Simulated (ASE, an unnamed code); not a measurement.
**What do other settings change for AlP(100) slab, H on both faces (216 atoms)?**

The cell holds 216 atoms: 90 Al, 90 P and 36 H. Cell: a = 11.589 Å, b = 11.589 Å, c = 37.681 Å, α = 90.0°, β = 90.0°, γ = 90.0°. It derives from AlP (zinc-blende). Zinc-blende AlP (a = 5.463 Å), (100) slab of 20 atomic planes, 3 x 3 surface cells, H on the broken bonds of both faces, 10 Å of vacuum; displaced by a Gaussian of 0.02 Å. Regions: slab, 180 atoms (90 Al and 90 P); hydrogen, 36 atoms (36 H). Vacuum lies along c.

Geometry: as in the input.

Reference run: Kohn-Sham DFT, PBE, PAW (set soft_2), plane waves (unnamed code), cutoff 420 eV, Γ point, gaussian smearing of 0.025 eV.

* r.m.s. force component: 0.3531 eV/Å
* SCF cycles: 54
* time: 97 s on 16 threads of Arm Neoverse V1, shared host

**Question.** The same geometry is run again with each of these changes. How far do the results move, and how long does each run take?
- band solver Davidson
- double precision throughout
- exchange-correlation on the plain grid
- looser SCF threshold
- tighter SCF threshold
- more empty bands
- Anderson mixing
- support functions low
- support functions medium
- support functions high
- support functions, mixed precision
- support functions, no search for missed states
- memory capped at 5.1 GiB

Each row is set against the plane-wave reference (Kohn-Sham DFT, PBE, PAW (set soft_2), plane waves; r.m.s. force component 0.353 eV/Å). Energies are set beside the reference only for runs with its functional, potentials and electron count. Times are for 16 threads of Arm Neoverse V1, shared host.

```
                                           run  Δ force, r.m.s. (meV/Å)  share of r.m.s. force (%)  Δ energy (meV/atom)  cycles     time  host memory (GiB)
                                     reference                        -                          -                    -      54     97 s                6.9
                          band solver Davidson                    0.016                     0.0045                    0      51  4.5 min                7.5
                   double precision throughout                    0.028                     0.0079                    0      52  4.5 min                5.5
        exchange-correlation on the plain grid                    0.261                     0.0739              -0.0048      54     94 s                6.7
                          looser SCF threshold                    0.603                      0.171               2.0e-4      33     61 s                7.0
                         tighter SCF threshold                    0.017                     0.0048                    0      76  2.4 min                7.0
                              more empty bands                    0.015                     0.0044                    0      56     97 s                6.8
                               Anderson mixing                    0.021                     0.0061                    0      66  1.8 min                6.9
                         support functions low                    0.945                      0.268               -0.820      43  3.3 min                5.8
                      support functions medium                    0.933                      0.264               -0.820      58  5.8 min                5.9
                        support functions high                      0.9                      0.255               -0.878      70   13 min                 12
            support functions, mixed precision                    0.905                      0.256               -0.820      58  5.9 min                5.3
support functions, no search for missed states                    0.933                      0.264               -0.820      58  5.8 min                5.9
                      memory capped at 5.1 GiB                    0.025                      0.007                    0      53  2.8 min                4.4
```

Among numerical settings the force difference runs from 0.015 meV/Å (more empty bands) to 0.94 meV/Å (support functions low). At 216 atoms the fastest of the runs at a preset level, support functions low, takes 2.1 times the time of plane waves, in 43 SCF cycles against 54. Differences between support functions and plane waves include what basis error the plane-wave run still has. The force difference hardly changes among these support-function runs, which points to the basis of the plane-wave reference as its main source. 

[Logs are printed without paths, hosts, clocks, repeated set-up lines and the standing remarks that a program may print on its own settings, such as how far it seeks lower states.]

[Hosts, paths, dates, database ids (printed as entryN), source tags and the programs' standing remarks are cut or masked in the printed files.]
